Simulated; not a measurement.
# SrZrO3 (model cell, started as cubic perovskite with Zr in the octahedra): following an unstable mode

Which phase does SrZrO3 (model cell, started as cubic perovskite with Zr in the octahedra) fall into along its unstable mode, and how much energy does it gain?

Main program and level: unnamed code; DFT LDA, scalar-relativistic, plane waves, PAW; PAW set soft_1.

The structure was built from a prototype and need not be the compound's stable phase.

## 1. The structure

It takes space group Pm-3m (No. 221, cubic). Conventional cell: a = 4.096 Å, b = 4.096 Å, c = 4.096 Å, α = 90.00°, β = 90.00°, γ = 90.00°. Sr has 12 O at 2.90 Å nearest. Zr has 6 O at 2.05 Å nearest. O has 2 Zr at 2.05 Å and 4 Sr at 2.90 Å nearest. Farther neighbours and most contacts between anions are not listed.

As a file:

```cif
data_structure
_symmetry_space_group_name_H-M 'P 1'
_symmetry_Int_Tables_number 1
_cell_length_a 4.0957
_cell_length_b 4.0957
_cell_length_c 4.0957
_cell_angle_alpha 90.000
_cell_angle_beta 90.000
_cell_angle_gamma 90.000
_cell_volume 68.70
loop_
_atom_site_label
_atom_site_type_symbol
_atom_site_fract_x
_atom_site_fract_y
_atom_site_fract_z
_atom_site_occupancy
Sr1 Sr 0.00000 0.00000 0.00000 1
Zr2 Zr 0.50000 0.50000 0.50000 1
O3 O 0.50000 0.50000 0.00000 1
O4 O 0.50000 0.00000 0.50000 1
O5 O 0.00000 0.50000 0.50000 1
```

## 2. Response at finite wavevector

The cell comes from relaxations at this level that are not shown. Stability and thermal properties need the whole zone. Linear response on a 4×4×4 q mesh gives force constants as far as a supercell of that size would, and the tensors from the zone-centre run are typed in so that the long-range dipole term is interpolated apart.

The input, input.yaml:

```yaml
crystal:
  lattice:
    - [4.0956561794, 0.0, 0.0]
    - [0.0, 4.0956561794, 0.0]
    - [0.0, 0.0, 4.0956561794]
  atoms:
    - { symbol: Sr, position: [0.0, 0.0, 0.0] }
    - { symbol: Zr, position: [0.5, 0.5, 0.5] }
    - { symbol: O, position: [0.5, 0.5, 0.0] }
    - { symbol: O, position: [0.5, 0.0, 0.5] }
    - { symbol: O, position: [0.0, 0.5, 0.5] }
kpoints:
  mp_grid: { grid: [8, 8, 8] }
hamiltonian:
  xc: lda
  pseudopotentials: { kind: paw, paw: { folder: soft_1 }, xc_functional: pbe }
scf:
  occupations: { method: fixed }
output:
  eigenvalues: true
phonons:
  method: dfpt
  qmesh: [4, 4, 4]
  temperatures: { t_max: 1000, t_step: 50 }
  qpath:
    path:
      - [[0.0, 0.0, 0.0], [0.0, 0.5, 0.0], [0.5, 0.5, 0.0], [0.0, 0.0, 0.0], [0.5, 0.5, 0.5], [0.0, 0.5, 0.0]]
      - [[0.5, 0.5, 0.5], [0.5, 0.5, 0.0]]
    npoints: 10
  non_analytic_term:
    high_frequency_dielectric_tensor: [[4.6136, 0.0, 0.0], [0.0, 4.6136, 0.0], [0.0, 0.0, 4.6136]]
    born_effective_charges:
      - { species: Sr, tensor: [[2.5732, 0.0, 0.0], [0.0, 2.5732, 0.0], [0.0, 0.0, 2.5732]] }
      - { species: Zr, tensor: [[5.9955, 0.0, 0.0], [0.0, 5.9955, 0.0], [0.0, 0.0, 5.9955]] }
      - { species: O, tensor: [[-1.8704, 0.0, 0.0], [0.0, -1.8704, 0.0], [0.0, 0.0, -4.8279]] }
      - { species: O, tensor: [[-1.8704, 0.0, 0.0], [0.0, -4.8279, 0.0], [0.0, 0.0, -1.8704]] }
      - { species: O, tensor: [[-4.8279, 0.0, 0.0], [0.0, -1.8704, 0.0], [0.0, 0.0, -1.8704]] }
    source: "zone-centre run at this cell"
```

The run is started by

```bash
> dft run input.yaml --threads 4 --pin off --max-ram 16384MiB --backend cpu --events-out ev --progress --plain --runs-dir out
```

Numbers of over 12 decimals in the logs are rounded to 6 here.

Log:

```text
Engine: dft, x86_64-unknown-linux-gnu
Pseudopotentials: kind: paw
Pseudopotential: Sr, paw, valence charge 10, recommended cutoff 420 eV (normal), soft_1/Sr.paw
Pseudopotential: Zr, paw, valence charge 12, recommended cutoff 420 eV (normal), soft_1/Zr.paw
Pseudopotential: O, paw, valence charge 6, recommended cutoff 420 eV (normal), soft_1/O.paw
Functional definition: SPW92
  exchange = slater_x
  correlation = pw_c
Crystal: 5 atoms, lattice volume = 68.702 Å³
Basis set: ecut = 420 eV, 1357 PW (Γ), exchange–correlation on 60×60×60 points (8 copies of the dense FFT grid, shifted against one another)
Bands: 25, of which v1, the nominal top of the filled ones, is band 20 counted from 1 (19 counted from 0)
Symmetry: 48 space group operations
k-points: 35 of 512
Non-local potential: Sr, projectors of the file, l = 0: 3, l = 1: 2, l = 2: 2
Non-local potential: Zr, projectors of the file, l = 0: 3, l = 1: 2, l = 2: 2, l = 3: 1
Non-local potential: O, projectors of the file, l = 0: 2, l = 1: 2, l = 2: 1
PAW form: soft (Blöchl's): semilocal exchange-correlation on the pseudo side does not see the compensation charge
PAW frozen core: Sr, regenerated for the run's functional, and the local potential with it (the file was generated under x = pbe(κ = 0.804, μ = 0.219515), c = pbe(β = 0.066725))
PAW frozen core: Zr, regenerated for the run's functional, and the local potential with it (the file was generated under x = pbe(κ = 0.804, μ = 0.219515), c = pbe(β = 0.066725))
PAW frozen core: O, regenerated for the run's functional, and the local potential with it (the file was generated under x = pbe(κ = 0.804, μ = 0.219515), c = pbe(β = 0.066725))
PAW one-centre angular grid: Sr, 110 points (default); XC on 64 Gauss nodes
PAW one-centre angular grid: Zr, 590 points (default); XC on 64 Gauss nodes
PAW one-centre angular grid: O, 110 points (default); XC on 64 Gauss nodes
Initial density: superposition of atomic densities (chi_scale 0.1, normalization cell, long waves kept (reshape's long-wave potential 0.00 eV rms))
Initial wavefunctions: pseudopotential atomic-orbital guess
Functional: x = slater, c = lda
SCF iter   1: F=—  HF=-9197.177080 eV  |F-HF|=—  |Δ(HF+E_count)|=         —  Δρ=5.65e-2  dr2=1.50e0  ethr=3.10e-3  ⟨swp⟩=5.5  Hψ=4085  notcnv=0  defer=76
preconditioner: auto → Resta (q_TF=auto, 2.493 Å⁻¹)  ε∞=3.7  [insulator: Δε(μ)=2.746 eV  Ē_g=16.310 eV  n_scr=18 (ndim 8)  ℏωp=26.9 eV  f_vac=0.000  ε∞_Penn≈3.7]
SCF iter   2: F=—  HF=-9196.918664 eV  |F-HF|=—  |Δ(HF+E_count)|=   2.58e-1  Δρ=2.56e-2  dr2=4.00e-1  ethr=3.10e-3  ⟨swp⟩=2.9  Hψ=1827  notcnv=0  defer=76
SCF iter   3: F=—  HF=-9196.871099 eV  |F-HF|=—  |Δ(HF+E_count)|=   4.76e-2  Δρ=1.40e-2  dr2=8.63e-2  ethr=9.99e-4  ⟨swp⟩=2.3  Hψ=1480  notcnv=0  defer=90
SCF iter   4: F=—  HF=-9196.856936 eV  |F-HF|=—  |Δ(HF+E_count)|=   1.42e-2  Δρ=2.84e-3  dr2=3.36e-3  ethr=2.16e-4  ⟨swp⟩=2.5  Hψ=1506  notcnv=0  defer=92
SCF iter   5: F=—  HF=-9196.857585 eV  |F-HF|=—  |Δ(HF+E_count)|=   6.49e-4  Δρ=2.73e-4  dr2=3.98e-5  ethr=8.39e-6  ⟨swp⟩=2.0  Hψ=1591  notcnv=0  defer=97
SCF iter   6: F=—  HF=-9196.857603 eV  |F-HF|=—  |Δ(HF+E_count)|=   1.80e-5  Δρ=7.36e-5  dr2=3.73e-6  ethr=9.96e-8  ⟨swp⟩=2.1  Hψ=1446  notcnv=0  defer=89
SCF iter   7: F=—  HF=-9196.857612 eV  |F-HF|=—  |Δ(HF+E_count)|=   8.26e-6  Δρ=1.40e-5  dr2=1.70e-7  ethr=9.32e-9  ⟨swp⟩=2.1  Hψ=1148  notcnv=0  defer=83
SCF iter   8: F=—  HF=-9196.857612 eV  |F-HF|=—  |Δ(HF+E_count)|=   8.15e-9  Δρ=2.43e-6  dr2=3.95e-9  ethr=4.25e-10  ⟨swp⟩=2.2  Hψ=1275  notcnv=0  defer=83
SCF iter   9: F=—  HF=-9196.857612 eV  |F-HF|=—  |Δ(HF+E_count)|=  1.86e-10  Δρ=3.80e-7  dr2=5.63e-11  ethr=9.88e-12  ⟨swp⟩=2.1  Hψ=1489  notcnv=0  defer=83
SCF iter  10: F=-9196.857612 eV  HF=-9196.857612 eV  |F-HF|=3.64e-12  |Δ(HF+E_count)|=  1.82e-11  Δρ=3.92e-8  dr2=8.64e-13  ethr=1.00e-12  ⟨swp⟩=15.2  Hψ=6272  notcnv=0
SCF 1 converged in 10 iterations: F = -9196.857612 eV  dr2 = 8.64e-13
  greatest PAW one-centre occupation: 0.995 electrons in one spin orbital (limit 2), on the Zr atom at site 1 (counted from 0), in its partial waves of l = 0
NSCF: frozen V_eff on 35 k-points
NSCF: frozen V_eff on 125 k-points
DFPT response loops at q = (0, 0, 0) (fractional): preconditioner auto → none (the input reference at scf.mixing.eps_inf says where Resta's filter doesn't serve); β = 0.50; Broyden in place of MSR1
NSCF: frozen V_eff on 400 k-points
DFPT response loops at q = (0, 0, 0.25) (fractional): preconditioner auto → Resta (q_TF=auto, 2.493 Å⁻¹)  ε∞=4.2 (no band partly filled); β = 1.00, the filter's whole step (`scf.mixing.beta` (0.50) is not read by the response loops at its default; to damp them type it under 1.00, their step now; it binds the ground state too); Broyden in place of MSR1
NSCF: frozen V_eff on 250 k-points
DFPT response loops at q = (0, 0, -0.5) (fractional): mixed as the last ones told, above
NSCF: frozen V_eff on 640 k-points
DFPT response loops at q = (0, 0.25, 0.25) (fractional): mixed as the last ones told, above
NSCF: frozen V_eff on 400 k-points
DFPT response loops at q = (0, 0.25, -0.5) (fractional): mixed as the last ones told, above
NSCF: frozen V_eff on 250 k-points
DFPT response loops at q = (0, -0.5, -0.5) (fractional): mixed as the last ones told, above
NSCF: frozen V_eff on 1024 k-points
DFPT response loops at q = (0.25, 0.25, 0.25) (fractional): preconditioner auto → none (the input reference at scf.mixing.eps_inf says where Resta's filter doesn't serve); β = 0.50; Broyden in place of MSR1
NSCF: frozen V_eff on 640 k-points
DFPT response loops at q = (0.25, 0.25, -0.5) (fractional): preconditioner auto → Resta (q_TF=auto, 2.493 Å⁻¹)  ε∞=4.2 (no band partly filled); β = 1.00, the filter's whole step (`scf.mixing.beta` (0.50) is not read by the response loops at its default; to damp them type it under 1.00, their step now; it binds the ground state too); Broyden in place of MSR1
NSCF: frozen V_eff on 400 k-points
DFPT response loops at q = (0.25, -0.5, -0.5) (fractional): mixed as the last ones told, above
NSCF: frozen V_eff on 250 k-points
DFPT response loops at q = (-0.5, -0.5, -0.5) (fractional): preconditioner auto → none (the input reference at scf.mixing.eps_inf says where Resta's filter doesn't serve); β = 0.50; Broyden in place of MSR1
SCF converged after 10 iterations
Free energy (F): -9196.857612 eV
Harris-Foulkes:  -9196.857612 eV  (|F-HF|=3.64e-12)
Internal energy: -9196.857612 eV  (E = F + TS)
E sigma→0 (E₀):  -9196.857612 eV
Fermi energy:    9.115128 eV
--- Per-component energies (eV) ---
  E_band       = -163.403113
  E_kinetic    = 1057.759765
  E_local      = -2245.298512  (includes V_loc(G=0)·N_el)
  E_nonlocal   = 476.047066
  E_hartree    = 718.547603
  E_xc         = -541.985068
  E_vxc        = -614.340686  (∫ρ·V_xc dr)
  E_paw        = -5906.176364  (= ΣΔE_a)
  E_vpaw       = -274.668264  (= ΣTr[D̂ρ^β])
  E_aug_tail   = 0.002331  (compensation charges beyond the density's cutoff)
  E_ewald      = -2756.709732
  E_core_change = 0.955299  (= ΣΔE_core)
  E_smearing   = -0.000000  (= −TS)
  E_closure    = 0.000000  (closes the sum)
  Σ components = -9196.857612   (vs F -9196.857612, Δ=0.00e0)
--- Band table (eV; the first three rows and the last of 35) ---
  k-point 0: bands = [... 16 lower, 8.0471, 8.8935, 8.8935, 8.8935, 12.4444, 12.4444, 12.4444, 13.7462, ... 1 higher]
  k-point 1: bands = [... 16 lower, 7.9294, 8.3630, 8.8547, 8.8547, 12.5036, 12.8305, 12.8305, 14.0813, ... 1 higher]
  k-point 2: bands = [... 16 lower, 7.5511, 7.6705, 8.8007, 8.8007, 12.6594, 13.7390, 13.7390, 14.6915, ... 1 higher]
  k-point 34: bands = [... 16 lower, 5.5662, 9.1151, 9.1151, 9.1151, 15.2975, 15.2975, 15.2975, 16.6864, ... 1 higher]
--- Phonons (Γ-DFPT): 4 representative perturbations + reference (Σ response iterations 12) ---
  ASR residual: 5.887e-5 → 0.000e0 eV/Å²; symmetrization residual: 1.669e-6 eV/Å²
  ASR residual per site (eV/Å²): 5.89e-5 2.29e-5 9.25e-6 9.25e-6 9.25e-6
  Γ frequencies (cm⁻¹): -95.58 -95.58 -95.58 0.00 0.00 0.00 54.28 54.28 54.28 192.11 192.11 192.11 593.34 593.34 593.34
--- Phonons (arbitrary-q DFPT): 10 irreducible q on the 4×4×4 mesh ---
  q = [0.0000, 0.0000, 0.0000] (star 1, of the zone-centre solve; hermiticity 1.83e-7, symmetrization 8.20e-14): -95.58 -95.58 -95.58 -0.00 -0.00 0.00 54.28 54.28 54.28 192.11 192.11 192.11 593.34 593.34 593.34
  q = [0.0000, 0.0000, 0.2500] (star 6, 9 solved perturbations in 1560 linear systems a pass and spin channel, the states on 200 of 512 k-point pairs; hermiticity 1.54e-7, symmetrization 6.78e-14): -64.30 -64.30 38.07 38.07 102.81 115.30 137.30 137.30 176.99 196.32 196.32 373.67 590.08 590.08 797.67
  q = [0.0000, 0.0000, -0.5000] (star 3, 9 solved perturbations in 975 linear systems a pass and spin channel, the states on 125 of 512 k-point pairs; hermiticity 1.55e-7, symmetrization 3.34e-14): 26.72 26.72 38.48 38.48 131.72 140.91 159.03 159.03 214.84 222.77 222.77 410.76 586.52 586.52 805.10
  q = [0.0000, 0.2500, 0.2500] (star 12, 9 solved perturbations in 2460 linear systems a pass and spin channel, the states on 320 of 512 k-point pairs; hermiticity 1.27e-7, symmetrization 7.90e-15): -104.72 -60.57 -18.86 68.79 108.37 137.99 160.70 166.25 197.46 244.67 286.05 374.84 586.90 623.86 818.51
  q = [0.0000, 0.2500, -0.5000] (star 12, 15 solved perturbations on 200 of 512 k-point pairs; hermiticity 1.38e-7, symmetrization 2.24e-14): -122.84 -31.76 -22.43 46.31 121.59 149.88 182.68 184.27 222.45 290.62 310.14 399.41 583.43 629.06 829.48
  q = [0.0000, -0.5000, -0.5000] (star 3, 9 solved perturbations in 975 linear systems a pass and spin channel, the states on 125 of 512 k-point pairs; hermiticity 9.09e-8, symmetrization 1.57e-14): -182.87 -65.96 -65.96 59.68 136.69 179.82 179.82 222.18 222.18 361.70 361.70 373.75 580.07 642.87 847.32
  q = [0.2500, 0.2500, 0.2500] (star 8, 4 solved perturbations in 1376 linear systems a pass and spin channel, the states on 512 of 512 k-point pairs; hermiticity 1.36e-7, symmetrization 5.84e-14): -118.02 -89.47 -89.47 49.01 49.01 74.02 229.97 237.53 237.53 294.58 294.58 372.02 619.52 619.52 837.26
  q = [0.2500, 0.2500, -0.5000] (star 12, 9 solved perturbations in 2460 linear systems a pass and spin channel, the states on 320 of 512 k-point pairs; hermiticity 1.28e-7, symmetrization 4.56e-14): -140.72 -105.90 -90.03 42.47 43.28 75.39 231.75 249.43 298.73 312.01 314.64 388.22 615.13 629.30 848.85
  q = [0.2500, -0.5000, -0.5000] (star 6, 9 solved perturbations in 1560 linear systems a pass and spin channel, the states on 200 of 512 k-point pairs; hermiticity 1.34e-7, symmetrization 1.50e-14): -188.74 -128.02 -128.02 54.90 54.90 59.07 247.14 297.18 297.18 356.89 356.89 363.31 616.43 637.58 863.31
  q = [-0.5000, -0.5000, -0.5000] (star 1, 4 solved perturbations in 350 linear systems a pass and spin channel, the states on 125 of 512 k-point pairs; hermiticity 2.43e-9, symmetrization 9.85e-14): -194.57 -194.57 -194.57 54.37 54.37 54.37 325.96 325.96 325.96 352.47 352.47 352.47 632.18 632.18 876.05
  sum rule: each row above includes the acoustic sum rule's correction from the zone centre's row sums; it moved no ω² by more than (0.43 cm⁻¹)²
  mesh force constants: q→R imaginary residual 1.29e-18; ASR residual 5.887e-5 → 0.000e0 eV/Å²; symmetrization residual 1.776e-14 eV/Å²
  interpolated dispersion: 63 rows × 15 modes
  density of states and harmonic sums: on the 16×16×16 q-mesh, interpolated from the force constants of a 4×4×4 supercell (with the dipole–dipole term of supplied tensors)
  largest difference from the sums on the solved wave vectors: F 4.87e-2 eV, S 6.63e-5 and C_V 1.78e-5 eV/K
  zero-point energy: 0.242331 eV/cell   skipped modes (ω ≤ 0): 425, of them read as no rigid motion or as one in doubt: 422 (2.608e0 modes/cell left out, lowest -194.57 cm⁻¹)   left out of the sums: 1.74e-1 of the cell's modes: C_V's classical limit lies that fraction below 3 k_B per atom; for a crystal, a wire or a layer, F and S can be off by more, and a phonons.interpolated_qmesh denser along its periods is the remedy for the sampling
```

It took 4.6 min on 4 threads of Intel Xeon 6975P-C (Granite Rapids), shared host; peak memory 2.2 GiB; 18 min of CPU time.

This step gave:

```yaml
gap_on_the_k_mesh: 3.329 eV
volume_per_atom: 13.74 Å³
sum_rule_residual_before_enforcement: 5.89e-5 eV/Å²
lowest_frequency_on_the_path: -194.6 cm⁻¹
point_group: m-3m
highest_frequency_on_the_path_or_at_a_solved_wavevector: 876.0 cm⁻¹
highest_optical_mode_at_the_zone_centre_no_lo_to_term: 593.3 cm⁻¹
lowest_optical_zone_centre_mode: -95.58 cm⁻¹
lowest_mode_on_the_q_mesh_acoustic_modes_at_gamma_apart: -194.6 cm⁻¹
```

Frequencies (cm⁻¹) solved at each irreducible wavevector; negative means imaginary. Frequencies by wavevector, by row:

| q in reciprocal lattice units | star | mode 1 | mode 2 | mode 3 | mode 4 | mode 13 | mode 14 | mode 15 |
| --- | --- | --- | --- | --- | --- | --- | --- | --- |
| 0 0 0 | 1 | -95.6 | -95.6 | -95.6 | 0 | 593.3 | 593.3 | 593.3 |
| 0 0 0.25 | 6 | -64.3 | -64.3 | 38.1 | 38.1 | 590.1 | 590.1 | 797.7 |
| 0 0 -0.5 | 3 | 26.7 | 26.7 | 38.5 | 38.5 | 586.5 | 586.5 | 805.1 |
| 0 0.25 0.25 | 12 | -104.7 | -60.6 | -18.9 | 68.8 | 586.9 | 623.9 | 818.5 |
| 0 0.25 -0.5 | 12 | -122.8 | -31.8 | -22.4 | 46.3 | 583.4 | 629.1 | 829.5 |
| 0 -0.5 -0.5 | 3 | -182.9 | -66 | -66 | 59.7 | 580.1 | 642.9 | 847.3 |
| 0.25 0.25 0.25 | 8 | -118 | -89.5 | -89.5 | 49 | 619.5 | 619.5 | 837.3 |
| 0.25 0.25 -0.5 | 12 | -140.7 | -105.9 | -90 | 42.5 | 615.1 | 629.3 | 848.9 |
| 0.25 -0.5 -0.5 | 6 | -188.7 | -128 | -128 | 54.9 | 616.4 | 637.6 | 863.3 |
| -0.5 -0.5 -0.5 | 1 | -194.6 | -194.6 | -194.6 | 54.4 | 632.2 | 632.2 | 876 |

Interpolated from a 4×4×4 q mesh, with the LO-TO term (at Γ the limit along the path; where Γ stands inside the path, tables give the limit on arrival). Phonon branches along the path, in cm⁻¹:

| point | branch 1 | branch 2 | branch 3 | branch 4 | branch 12 | branch 13 | branch 14 | branch 15 |
| --- | --- | --- | --- | --- | --- | --- | --- | --- |
| Γ | -96 | -96 | 0 | 0 | 340 | 593 | 593 | 785 |
| halfway | -64 | -64 | 38 | 38 | 374 | 590 | 590 | 798 |
| X | 27 | 27 | 38 | 38 | 411 | 586 | 586 | 805 |
| halfway | -123 | -32 | -22 | 46 | 399 | 583 | 629 | 830 |
| M | -183 | -66 | -66 | 60 | 374 | 580 | 643 | 847 |
| halfway | -105 | -61 | -19 | 69 | 375 | 587 | 624 | 818 |
| Γ | -96 | -96 | 0 | 0 | 340 | 593 | 593 | 785 |
| halfway | -118 | -90 | -90 | 49 | 372 | 620 | 620 | 837 |
| R | -195 | -195 | -195 | 54 | 352 | 632 | 632 | 876 |
| halfway | -141 | -106 | -90 | 42 | 388 | 615 | 629 | 849 |
| X | 27 | 27 | 38 | 38 | 411 | 586 | 586 | 805 |
| jump to R | -195 | -195 | -195 | 54 | 352 | 632 | 632 | 876 |
| halfway | -189 | -128 | -128 | 55 | 363 | 616 | 638 | 863 |
| M | -183 | -66 | -66 | 60 | 374 | 580 | 643 | 847 |

Symmetry leaves 10 wavevectors to solve. The lowest mode among them, the acoustic zeros apart, lies at q = (-0.5, -0.5, -0.5) and is imaginary, 194.6i cm⁻¹, so the energy falls along it.

## 3. The mode frozen in, largest atomic shift 0 Å

The mode followed lies at q = (-0.5, -0.5, -0.5) with frequency 194.6i cm⁻¹ and is 3-fold degenerate, the softest among the wavevectors solved. At small amplitude the distorted cell has space group no. 167 by a symmetry search on the positions. The undistorted cell that holds it gives the zero of energy on the same k mesh.

System of this step: SrZrO3 (model cell, started as cubic perovskite with Zr in the octahedra). The structure is cubic, space group Pm-3m (No. 221). Conventional cell: a = 4.096 Å, b = 4.096 Å, c = 4.096 Å, α = 90.00°, β = 90.00°, γ = 90.00°. Nearest to Sr lie 12 O at 2.90 Å. Nearest to Zr lie 6 O at 2.05 Å. O has 2 Zr at 2.05 Å and 4 Sr at 2.90 Å nearest. Farther neighbours and most contacts between anions are not listed.

The input, input.yaml:

```yaml
crystal:
  lattice:
    - [4.0956561794, 4.0956561794, 0.0]
    - [4.0956561794, 0.0, 4.0956561794]
    - [4.0956561794, 0.0, -4.0956561794]
  atoms:
    - { symbol: Sr, position: [0.0, 0.0, 0.0] }
    - { symbol: Sr, position: [0.0, 0.5, 0.5] }
    - { symbol: Zr, position: [0.5, 0.25, 0.75] }
    - { symbol: Zr, position: [0.5, 0.75, 0.25] }
    - { symbol: O, position: [0.5, 0.0, 0.0] }
    - { symbol: O, position: [0.5, 0.5, 0.5] }
    - { symbol: O, position: [0.0, 0.5, 0.0] }
    - { symbol: O, position: [0.0, 0.0, 0.5] }
    - { symbol: O, position: [0.5, 0.0, 0.5] }
    - { symbol: O, position: [0.5, 0.5, 0.0] }
kpoints:
  mp_grid: { grid: [6, 6, 6] }
hamiltonian:
  xc: lda
  pseudopotentials: { kind: paw, paw: { folder: soft_1 }, xc_functional: pbe }
scf:
  occupations: { method: gaussian, width: 0.02 }
output:
  forces: true
  stress: true
  eigenvalues: true
```

Log:

```text
[...]
Crystal: 10 atoms, lattice volume = 137.404 Å³
Basis set: ecut = 420 eV, 2733 PW (Γ)
Bands: 50, of which v1, the nominal top of the filled ones, is band 40 counted from 1 (39 counted from 0)
Symmetry: 96 space group operations
[...]
k-points: 16 of 216
[...]
k-point 0: bands = [... 36 lower, 8.8934, 9.1151, 9.1151, 9.1151, 12.4444, 12.4444, 12.4444, 13.7462, ... 5 higher]
  k-point 1: bands = [... 36 lower, 8.6374, 8.9415, 8.9415, 9.0351, 12.7759, 12.8070, 12.8070, 14.1891, ... 5 higher]
  k-point 2: bands = [... 36 lower, 8.2917, 8.5682, 8.5682, 8.8235, 13.5376, 13.5376, 13.6301, 15.0579, ... 5 higher]
  k-point 15: bands = [... 36 lower, 8.1456, 8.5280, 8.6494, 8.8343, 13.5091, 14.6359, 15.1292, 15.1858, ... 5 higher]
[key lines of the parts left out:]
SCF converged after 8 iterations
Free energy (F): -18393.715314 eV
Fermi energy:    10.779764 eV
P = ⅓ Tr σ = -0.0029 GPa (-0.029 kbar)
```

Elapsed: 1 s, on 4 threads; peak memory 0.55 GiB; 3.5 s of CPU time.

Numbers from this step:

| Property | Result |
| --- | --- |
| pressure | -0.002924 GPa |
| energy from the undistorted cell | 0 meV/atom |

At this level the gap is 3.33 eV on the k-mesh of the self-consistent run, which can miss the band edges.

[end of part 1 of 3]

[Logs are printed without paths, hosts, clocks, repeated set-up lines and the standing remarks that a program may print on its own settings, such as how far it seeks lower states.]

[Hosts, paths, dates, database ids (printed as entryN), source tags and the programs' standing remarks are cut or masked in the printed files.]
